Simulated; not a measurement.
# Cl on Ni(111): change of the work function, part 2 of 3

Wanted: Δφ(θ) for Cl/Ni(111), starting from the fcc site.

Plane-wave DFT, PBE, built-in PAW.

So far, work function, upper face (eV): step 2 (the clean slab) 5.07.

### 3. The covered slab, k-mesh 6×6×1, coverage 0.25 ML

System of this step: Cl/Ni(111). The cell holds 17 atoms: 16 Ni and 1 Cl. Its edges and angles: a = 4.978 Å, b = 4.978 Å, c = 25.894 Å, α = 90.0°, β = 90.0°, γ = 60.0°. Vacuum lies along c.

The clean slab as it ended is repeated in the plane and the adsorbate is set on one face; the cell's size fixes the coverage, and the k-mesh shrinks with it to keep the sampling density about even. Adsorbate and upper layers relax, since the dipole depends on the height.

input.yaml

```yaml
crystal:
  lattice:
    - [4.9780317395, 0.0, 0.0]
    - [2.4890158698, 4.3111019473, 0.0]
    - [0.0, 0.0, 25.8942461607]
  atoms:
    - { symbol: Ni, position: [0.0, 0.0, 0.3475675617], spin: 0.7 }
    - { symbol: Ni, position: [0.1666666667, 0.1666666667, 0.4260511342], spin: 0.72 }
    - { symbol: Ni, position: [0.3333333333, 0.3333333333, 0.5042736981], spin: 0.72 }
    - { symbol: Ni, position: [0.0, 0.0, 0.5817109384], spin: 0.7 }
    - { symbol: Ni, position: [0.0, 0.5, 0.3475675617], spin: 0.7 }
    - { symbol: Ni, position: [0.1666666667, 0.6666666667, 0.4260511342], spin: 0.72 }
    - { symbol: Ni, position: [0.3333333333, 0.8333333333, 0.5042736981], spin: 0.72 }
    - { symbol: Ni, position: [0.0, 0.5, 0.5817109384], spin: 0.7 }
    - { symbol: Ni, position: [0.5, 0.0, 0.3475675617], spin: 0.7 }
    - { symbol: Ni, position: [0.6666666667, 0.1666666667, 0.4260511342], spin: 0.72 }
    - { symbol: Ni, position: [0.8333333333, 0.3333333333, 0.5042736981], spin: 0.72 }
    - { symbol: Ni, position: [0.5, 0.0, 0.5817109384], spin: 0.7 }
    - { symbol: Ni, position: [0.5, 0.5, 0.3475675617], spin: 0.7 }
    - { symbol: Ni, position: [0.6666666667, 0.6666666667, 0.4260511342], spin: 0.72 }
    - { symbol: Ni, position: [0.8333333333, 0.8333333333, 0.5042736981], spin: 0.72 }
    - { symbol: Ni, position: [0.5, 0.5, 0.5817109384], spin: 0.7 }
    - { symbol: Cl, position: [0.1666666667, 0.1666666667, 0.6524324383] }
magnetization:
  spin_polarized: true
kpoints:
  mp_grid: { grid: [6, 6, 1] }
hamiltonian:
  xc: pbe
scf:
  occupations: { method: fermi_dirac, width: 0.1 }
  convergence: { dr2_threshold: 1.0e-08 }
efield:
  axis: 3
  dipole_correction: true
  ramp_position: 0.97
  ramp_width: 0.06
relax:
  f_tol: 0.02
  max_steps: 60
  constraints: [{ sites: [0, 1, 4, 5, 8, 9, 12, 13] }]
output:
  dos: { projected: true, e_range: [-8, 4] }
  write_potential: true
  write_density: true
  volumetric_format: npy
  elf: true
```

Run with:

```console
$ dft run input.yaml --threads 4 --pin off --max-ram 6144MiB --backend cpu --events-out ev --progress --plain --runs-dir out
```

Numbers of over 12 decimals in the logs are rounded to 6 here.

What it wrote:

```text
[...]
Crystal: 17 atoms, lattice volume = 555.711 Å³
Basis set: ecut = 420 eV, 10857 PW (Γ), exchange–correlation on 72×72×360 points (8 copies of the dense FFT grid, shifted against one another)
Bands: 184, of which v1, the nominal top of the filled ones, is band 148 counted from 1 (147 counted from 0)
Symmetry: 6 space group operations
k-points: 7 of 36 (time reversal used)
[...]
Starting moments: Σ|m| = 11.36 μB on 16 of 17 sites
[...]
SCF iter   1: F=—  HF=-94496.585499 eV  |F-HF|=—  |Δ(HF+E_count)|=         —  Δρ=2.75e-2 (↑1.13e-2 ↓2.75e-2)  dr2=1.57e1  dr2_m=9.66e-1  M=11.953 μB ∫|m|=12.568 μB  β_m=1.00  ethr=3.10e-3  p=-0.000 e·Å  D=-3.16e-7 V/Å  ΔV_dip=0.00 eV  dr2_dipole=8.32e-1  V_vac-E_F(+/−)=7.16/7.16 eV  ⟨swp⟩=9.4  Hψ=12836  notcnv=0  defer=188
[...]
SCF iter  17: F=-94512.209938 eV  HF=-94512.209938 eV  |F-HF|=1.95e-9  |Δ(HF+E_count)|=   1.96e-9  Δρ=5.15e-7 (↑1.93e-7 ↓5.15e-7)  dr2=4.51e-9  dr2_m=2.03e-10  M=10.617 μB ∫|m|=12.211 μB  ethr=2.32e-12  p=0.002 e·Å  D=5.30e-4 V/Å  ΔV_dip=-0.01 eV  dr2_dipole=7.25e-10  V_vac-E_F(+/−)=5.06/5.07 eV  ⟨swp⟩=14.4  Hψ=20099  notcnv=0
SCF 1 converged in 17 iterations: F = -94512.209938 eV  dr2 = 4.51e-9
[...]
relax step   1: F+E_penalty+E_count = -94512.20993846 eV  Δ(F+E_penalty+E_count) = +0.000e0 eV  max|allowed force component| = 3.928e-1 eV/Å  Δτ_max = 0.0000 Å  (17 SCF iters, accepted)
[...]
SCF iter  13: F=-94512.235175 eV  HF=-94512.235175 eV  |F-HF|=2.98e-9  |Δ(HF+E_count)|=   5.27e-9  Δρ=3.30e-7 (↑1.14e-7 ↓3.30e-7)  dr2=2.47e-9  dr2_m=1.28e-10  M=10.607 μB ∫|m|=12.201 μB  ethr=1.00e-12  p=0.004 e·Å  D=1.19e-3 V/Å  ΔV_dip=-0.03 eV  dr2_dipole=5.88e-10  V_vac-E_F(+/−)=5.04/5.07 eV  ⟨swp⟩=10.9  Hψ=16026  notcnv=0
SCF 2 converged in 13 iterations: F = -94512.235175 eV  dr2 = 2.47e-9
relax step   2: F+E_penalty+E_count = -94512.23517470 eV  Δ(F+E_penalty+E_count) = -2.524e-2 eV  max|allowed force component| = 2.855e-1 eV/Å  Δτ_max = 0.0224 Å  (13 SCF iters, accepted)
SCF iter   1: F=—  HF=-94512.263797 eV  |F-HF|=—  |Δ(HF+E_count)|=         —  Δρ=2.21e-3 (↑1.51e-3 ↓2.21e-3)  dr2=4.02e-2  dr2_m=7.18e-3  M=10.590 μB ∫|m|=12.177 μB  β_m=1.00  ethr=1.31e-4  p=0.004 e·Å  D=1.19e-3 V/Å  ΔV_dip=-0.03 eV  dr2_dipole=5.18e-3  V_vac-E_F(+/−)=5.03/5.06 eV  ⟨swp⟩=4.1  Hψ=6417  notcnv=0  defer=263
[...]
SCF iter  15: F=-94512.263481 eV  HF=-94512.263481 eV  |F-HF|=1.31e-10  |Δ(HF+E_count)|=   2.72e-9  Δρ=5.02e-7 (↑2.41e-7 ↓5.02e-7)  dr2=2.06e-9  dr2_m=1.39e-10  M=10.568 μB ∫|m|=12.157 μB  ethr=1.77e-12  p=0.012 e·Å  D=3.97e-3 V/Å  ΔV_dip=-0.10 eV  dr2_dipole=9.39e-11  V_vac-E_F(+/−)=4.97/5.08 eV  ⟨swp⟩=11.4  Hψ=17688  notcnv=0
SCF 3 converged in 15 iterations: F = -94512.263481 eV  dr2 = 2.06e-9
relax step   3: F+E_penalty+E_count = -94512.26348084 eV  Δ(F+E_penalty+E_count) = -2.831e-2 eV  max|allowed force component| = 1.999e-2 eV/Å  Δτ_max = 0.0522 Å  (15 SCF iters, accepted)
NSCF: frozen V_eff on 7 k-points
[...]
SCF converged after 15 iterations
Magnetization: 10.5682 μB (152.7841 up, 142.2159 down)
Absolute magnetization: 12.1695 μB (∫|ρ↑−ρ↓|, with the PAW one-centre terms)
[...]
Per-site moments (μB) at R_I (Å): [(0.698054, 1.026719), (0.712467, 1.018014), (0.723346, 0.999170), (0.673203, 0.942765), (0.698054, 1.026719), (0.715357, 1.020338), (0.723346, 0.999170), (0.673203, 0.942765), (0.698054, 1.026719), (0.715357, 1.020338), (0.723346, 0.999170), (0.673203, 0.942765), (0.704372, 1.026719), (0.715357, 1.020338), (0.603472, 1.005600), (0.735754, 0.999170), (0.053520, 0.942765)]
Free energy (F): -94512.263481 eV
[...]
Internal energy: -94511.346586 eV  (E = F + TS)
E sigma→0 (E₀):  -94511.805033 eV
Entropy (-TS):   -0.916895 eV (-53.935 meV/atom)
Fermi energy:    2.688751 eV
Dipole field:    D = 0.003966 V/Å  (p = 0.012181 e·Å, saw-weighted, corrected)
Work function:   Φ+ = 4.9723 eV   Φ− = 5.0750 eV
[...]
--- Forces (eV/Å), atoms counted from 1 ---
  atom   1  Ni    -0.01025396    -0.00592013     0.15173367
  atom   2  Ni    -0.00000000    -0.00000000    -0.19711616
  atom   3  Ni     0.01731113     0.00999459    -0.00722735
  atom   4  Ni    -0.00778036    -0.00449199     0.00614242
  atom   5  Ni     0.00000000     0.01184025     0.15173367
  atom   6  Ni    -0.05212400     0.03009380    -0.13197295
  atom   7  Ni    -0.00000000    -0.01998917    -0.00722735
  atom   8  Ni     0.00000000     0.00898399     0.00614242
  atom   9  Ni     0.01025396    -0.00592013     0.15173367
  atom  10  Ni    -0.00000000    -0.06018761    -0.13197295
  atom  11  Ni    -0.01731113     0.00999459    -0.00722735
  atom  12  Ni     0.00778036    -0.00449199     0.00614242
  atom  13  Ni     0.00000000    -0.00000000     0.12053370
  atom  14  Ni     0.05212400     0.03009380    -0.13197295
  atom  15  Ni     0.00000000    -0.00000000    -0.00476496
  atom  16  Ni    -0.00000000     0.00000000     0.01907897
  atom  17  Cl    -0.00000000     0.00000000     0.00625317
  max |Σ_I F_I| component: 1.21e-5 eV/Å
--- Band table (eV; the first three rows and the last of 14) ---
  k-point 0 ↑: bands = [... 144 lower, 2.1320, 2.1947, 2.2295, 2.2295, 2.2865, 2.2865, 2.2905, 2.4041, ... 32 higher]
  k-point 1 ↑: bands = [... 144 lower, 2.0912, 2.0936, 2.1140, 2.1252, 2.1574, 2.1713, 2.1831, 2.4385, ... 32 higher]
  k-point 2 ↑: bands = [... 144 lower, 1.9912, 2.0381, 2.0417, 2.0693, 2.0762, 2.0980, 2.1485, 2.1540, ... 32 higher]
  k-point 6 ↓: bands = [... 144 lower, 2.6848, 2.6872, 2.6905, 2.7508, 2.7519, 2.7535, 2.7775, 2.8421, ... 32 higher]
--- Relaxed structure (3 steps of the walk, 3 accepted, 0 SCFs on fresh bases) ---
  F+E_penalty+E_count = -94512.26348084 eV   max|allowed force component| = 1.999e-2 eV/Å
  atoms:
    - { symbol: Ni, position: [-1.7959490104491825e-17, -1.7959490104491818e-17, 0.3475675617] }
    - { symbol: Ni, position: [0.166667, 0.166667, 0.426051] }
    - { symbol: Ni, position: [0.332585, 0.332585, 0.503712] }
    - { symbol: Ni, position: [-0.00251456, -0.00251456, 0.583089] }
    - { symbol: Ni, position: [0.0, 0.500000, 0.3475675617] }
    - { symbol: Ni, position: [0.166667, 0.666667, 0.426051] }
    - { symbol: Ni, position: [0.332585, 0.834831, 0.503712] }
    - { symbol: Ni, position: [-0.00251456, 0.505029, 0.583089] }
    - { symbol: Ni, position: [0.500000, -1.7959490104491818e-17, 0.3475675617] }
    - { symbol: Ni, position: [0.666667, 0.166667, 0.426051] }
    - { symbol: Ni, position: [0.834831, 0.332585, 0.503712] }
    - { symbol: Ni, position: [0.505029, -0.00251456, 0.583089] }
    - { symbol: Ni, position: [0.5, 0.500000, 0.3475675617] }
    - { symbol: Ni, position: [0.666667, 0.666667, 0.426051] }
    - { symbol: Ni, position: [0.833333, 0.833333, 0.506436] }
    - { symbol: Ni, position: [0.5, 0.500000, 0.578831] }
    - { symbol: Cl, position: [0.166667, 0.166667, 0.651036] }
```

Run time: 7 min. Hardware: 4 threads of Arm Neoverse N1, shared host; peak memory 3.1 GiB.

Relaxation path:

```tsv
step	energy less that of the first step (eV)	largest force component (eV/Å)
1	0.0000	0.3928
2	-0.0252	0.2855
3	-0.0535	0.0200
```

Forces are held to the 6 operations that the run works with; a distortion that breaks them can't arise in this run.

The atoms that moved most (Å):

```tsv
atom	dx	dy	dz	length
Ni16	0.000	0.000	-0.075	0.075
Ni15	0.000	0.000	0.056	0.056
Ni4	-0.019	-0.011	0.036	0.042
Ni12	0.019	-0.011	0.036	0.042
Ni8	0.000	0.022	0.036	0.042
Cl17	0.000	0.000	-0.036	0.036
Ni3	-0.006	-0.003	-0.015	0.016
Ni11	0.006	-0.003	-0.015	0.016
```

Final coordinates:

```xyz
17
Lattice="4.9780 0.0000 0.0000 2.4890 4.3111 0.0000 0.0000 0.0000 25.8942" Properties=species:S:1:pos:R:3
Ni    0.0000    0.0000    9.0000
Ni    1.2445    0.7185   11.0323
Ni    2.4834    1.4338   13.0433
Ni   -0.0188   -0.0108   15.0986
Ni    1.2445    2.1556    9.0000
Ni    2.4890    2.8741   11.0323
Ni    3.7335    3.5990   13.0433
Ni    1.2445    2.1772   15.0986
Ni    2.4890    0.0000    9.0000
Ni    3.7335    0.7185   11.0323
Ni    4.9836    1.4338   13.0433
Ni    2.5078   -0.0108   15.0986
Ni    3.7335    2.1556    9.0000
Ni    4.9780    2.8741   11.0323
Ni    6.2225    3.5926   13.1138
Ni    3.7335    2.1556   14.9884
Cl    1.2445    0.7185   16.8581
```

This step gave:

- energy at zero smearing: -94511.8050 eV
- total moment: 10.57 μB
- work function, upper face: 4.972 eV
- work function, lower face: 5.075 eV
- dipole along the normal: 0.01218 e·Å
- step between the vacuum levels: -0.1027 eV

Running mean over 2.032 Å of the planar mean; the ramp of the sawtooth is left out. Table of electron's electrostatic potential energy less the Fermi level by z:

```tsv
z (Å)	electron's electrostatic potential energy less the Fermi level (eV)
4	5.07
5	5.07
6	5.02
7	4.39
8	-3.19
9	-10.0
10	-10.3
11	-10.4
12	-10.4
13	-10.4
14	-10.6
15	-10.4
16	-6.31
17	0.936
18	3.54
19	4.91
20	4.97
21	4.97
22	4.97
```

The density of states has structure finer than the step of the table below, so its rows give means over 0.5 eV, whole bins alone (the curve runs from -8 to 1.98 eV). Peaks (eV: height): total -2.71: 54.0, -2.38: 54.0, -1.68: 68.5, -1.62: 70.8, -1.35: 54.8, -0.81: 61.6, -0.69: 78.6; up -2.23: 40.6, -2.08: 33.0, -1.68: 36.4, -1.62: 35.0, -1.29: 37.5, -1.08: 33.8, -0.66: 48.9; down -1.68: 32.1, -1.62: 35.8, -1.53: 39.0, -0.69: 37.9, -0.03: 36.7, 0.09: 38.4, 0.24: 39.0.

The density of states by energy, zero at the Fermi level; means over each step; values in states/eV a cell:

```tsv
energy (eV)	total	up	down
-7.5	1.15	0.568	0.584
-7.0	2.40	1.21	1.19
-6.5	2.21	1.14	1.07
-6.0	4.41	2.31	2.10
-5.5	5.15	3.18	1.98
-5.0	10.00	4.99	5.01
-4.5	9.67	6.52	3.15
-4.0	19.8	12.5	7.31
-3.5	24.2	13.5	10.7
-3.0	26.3	14.2	12.1
-2.5	38.2	24.2	14.0
-2.0	38.9	22.7	16.2
-1.5	49.1	22.6	26.5
-1.0	45.2	26.7	18.6
-0.5	41.3	18.8	22.5
0.0	28.3	2.53	25.8
0.5	10.9	2.96	7.96
1.0	5.72	2.42	3.30
1.5	5.79	2.82	2.97
```

Projected DOS per atom over height of the atomic layer and energy from the Fermi level. Layers: Ni4 Ni4 Ni4 Ni4 Cl from below.

Ten even steps from '_' (0.02 states/eV) to '@' (3.61 states/eV), each cell a mean:
```
__________
__________
..________
::::::::__
++======__
##****##..
@@##**%%__
@@****%%__
%%++++##__
********__
==++++==__
--====--__
::====::..
..----....
......__::
____....@@
________==
________--
________..
__________
__________
__________
```
Columns: height of the atomic layer (Å) from 9 to 16.9 (not evenly spaced); rows upwards: energy from the Fermi level (eV) from -7.96 to 1.95.

Projected DOS per atom, spin up over height of the atomic layer and energy from the Fermi level. Layers: Ni4 Ni4 Ni4 Ni4 Cl from below.

Values in states/eV, 22 rows by 5 columns, each cell a mean:
```
0.15 0.11 0.10 0.14 0.06
0.08 0.07 0.06 0.08 0.04
0.15 0.16 0.17 0.15 0.09
0.18 0.12 0.13 0.16 0.09
0.17 0.17 0.18 0.17 0.10
1.15 1.16 1.16 1.19 0.28
2.07 1.62 1.50 1.85 0.18
1.50 1.14 1.22 1.40 0.15
1.63 0.95 0.91 1.37 0.14
1.78 1.57 1.55 1.62 0.11
0.87 1.10 1.13 0.97 0.08
0.77 0.82 0.80 0.74 0.14
0.61 1.03 1.10 0.76 0.33
0.40 0.81 0.79 0.38 0.31
0.23 0.49 0.46 0.21 0.40
0.14 0.22 0.23 0.24 1.62
0.08 0.10 0.10 0.16 1.00
0.08 0.09 0.13 0.14 0.73
0.04 0.07 0.05 0.08 0.34
0.04 0.08 0.07 0.07 0.16
0.03 0.06 0.06 0.04 0.06
0.01 0.04 0.05 0.01 0.01
```
Columns: height of the atomic layer (Å) from 9 to 16.9 (not evenly spaced); rows upwards: energy from the Fermi level (eV) from -7.96 to 1.95.

Projected DOS per atom, spin down over height of the atomic layer and energy from the Fermi level. Layers: Ni4 Ni4 Ni4 Ni4 Cl from below.

Ten even steps from '0' (0.01 states/eV) to '9' (2.00 states/eV), each cell a mean:
```
00000
00000
10000
33340
87770
75570
65560
96670
66670
34430
33330
24421
12211
12211
01102
00019
00003
00003
00001
00000
00000
00000
```
Columns: height of the atomic layer (Å) from 9 to 16.9 (not evenly spaced); rows upwards: energy from the Fermi level (eV) from -7.96 to 1.95.

Site moment by atom:

```tsv
atom	site moment (μB)
Ni1	0.698
Ni2	0.712
Ni3	0.723
Ni4	0.673
Ni5	0.698
Ni6	0.715
Ni7	0.723
Ni8	0.673
Ni9	0.698
Ni10	0.715
Ni11	0.723
Ni12	0.673
Ni13	0.704
Ni14	0.715
Ni15	0.603
Ni16	0.736
Cl17	0.054
```

Spin density in the ca plane at fractional y = 0.167, with atoms of Ni and Cl within 0.2 Å of it.

Ten even steps from '0' (0.0 e/Å³) to '9' (2.1 e/Å³), each cell a mean:
```
00000000000000000000000000000000000000000000
00000000000000000000000000000000000000000000
00000000100000000000000000000000000000000000
00000002740000000000000000000000000000000000
00000002850000000000000000000000000000000000
00000000110000000000000000000000000000000000
00000000000000000000000000000000000000000000
00000000000000000000000000000000000000000000
00000000000000000000000000000000000000000000
00000001320000000000000000000000000000000000
00000002960000000000000000000000000000000000
00000001420000000000000000000000000000000000
00000000000000000000000000000000000000000000
```
Columns run along c (16.0 Å, from fractional 0.31 to 0.93 of the cell), rows up along a (5.0 Å). Atoms in or near the plane, at fractional coordinates: Ni at (0.43, 0.17), Ni at (0.43, 0.67), Cl at (0.65, 0.17).

ELF in the ca plane at fractional y = 0.167, with atoms of Ni and Cl within 0.2 Å of it. It is the smooth field of the valence electrons, not physical close to the nuclei.

Ten even steps from '0' (0.00) to '9' (0.88), each cell a mean:
```
12222222222222222222212578763100000000000000
12222222222222222222221133321000000000000000
22222222332222222222222100000000000000000000
33333224652233222223332100000000000000000000
33333224652233222223332100000000000000000000
22222222332222222222222100000000000000000000
22222222222222222222221123321000000000000000
12222222222222222222212477753100000000000000
22222222222222222222115899985200000000000000
22222223442232222222137888997310000000000000
33333224763233322222248746997410000000000000
33223223542232222222238878997310000000000000
22222222222222212222115999985210000000000000
```
Columns run along c (16.0 Å, from fractional 0.31 to 0.93 of the cell), rows up along a (5.0 Å). Atoms in or near the plane, at fractional coordinates: Ni at (0.43, 0.17), Ni at (0.43, 0.67), Cl at (0.65, 0.17).

Valence density in the ca plane at fractional y = 0.167, with atoms of Ni and Cl within 0.2 Å of it. It is the smooth field of the valence electrons, not physical close to the nuclei.

Values in e/Å³, 7 rows by 16 columns, each cell a mean:
```
 1  1  0  0  1  1  0  1  0  0  0  0  0  0  0  0
 0  0  3  7  0  0  0  0  0  0  0  0  0  0  0  0
 0  0  5 17  0  0  0  0  0  0  0  0  0  0  0  0
 0  1  0  1  0  1  0  1  0  0  0  0  0  0  0  0
 0  1  1  1  0  1  0  1  1  1  0  0  0  0  0  0
 0  0  6 18  0  0  0  0  1  1  0  0  0  0  0  0
 0  0  2  5  0  0  0  0  1  1  0  0  0  0  0  0
```
Columns run along c (16.0 Å, from fractional 0.31 to 0.93 of the cell), rows up along a (5.0 Å). Atoms in or near the plane, at fractional coordinates: Ni at (0.43, 0.17), Ni at (0.43, 0.67), Cl at (0.65, 0.17).

The relaxation took 3 steps and lowered the energy by 0.054 eV; the largest force on the free atoms ends at 0.020 eV/Å.

By hand: a sheet of dipoles makes a step −p/(ε₀A) in the electron's potential. With e/ε₀ = 180.95 V·Å, p = 0.01218 e·Å and A = 21.46 Å², that is −180.95 × (0.01218) / 21.46 = -0.103 eV, and the two vacuum levels of the run differ by -0.103 eV.

The covered face has 4.97 eV, -0.10 eV against the clean one; the bare back face has moved by -0.01 eV, a measure of how thin the slab is.

(Part 2 of 3 ends here.)

[Logs are printed without paths, hosts, clocks, repeated set-up lines and the standing remarks that a program may print on its own settings, such as how far it seeks lower states.]

[Hosts, paths, dates, database ids (printed as entryN), source tags and the programs' standing remarks are cut or masked in the printed files.]

[Maps of the electrostatic potential energy from the program leave out the sawtooth potential of an applied field or a dipole correction, so their vacuum need not be flat; planar profiles and work functions include it.]

[The density of states shown here was stored with 400 of the rows of the run's finer table, so its peaks can read low, often by over a quarter, or be missed, and its means over a window can be off by a tenth or more.]
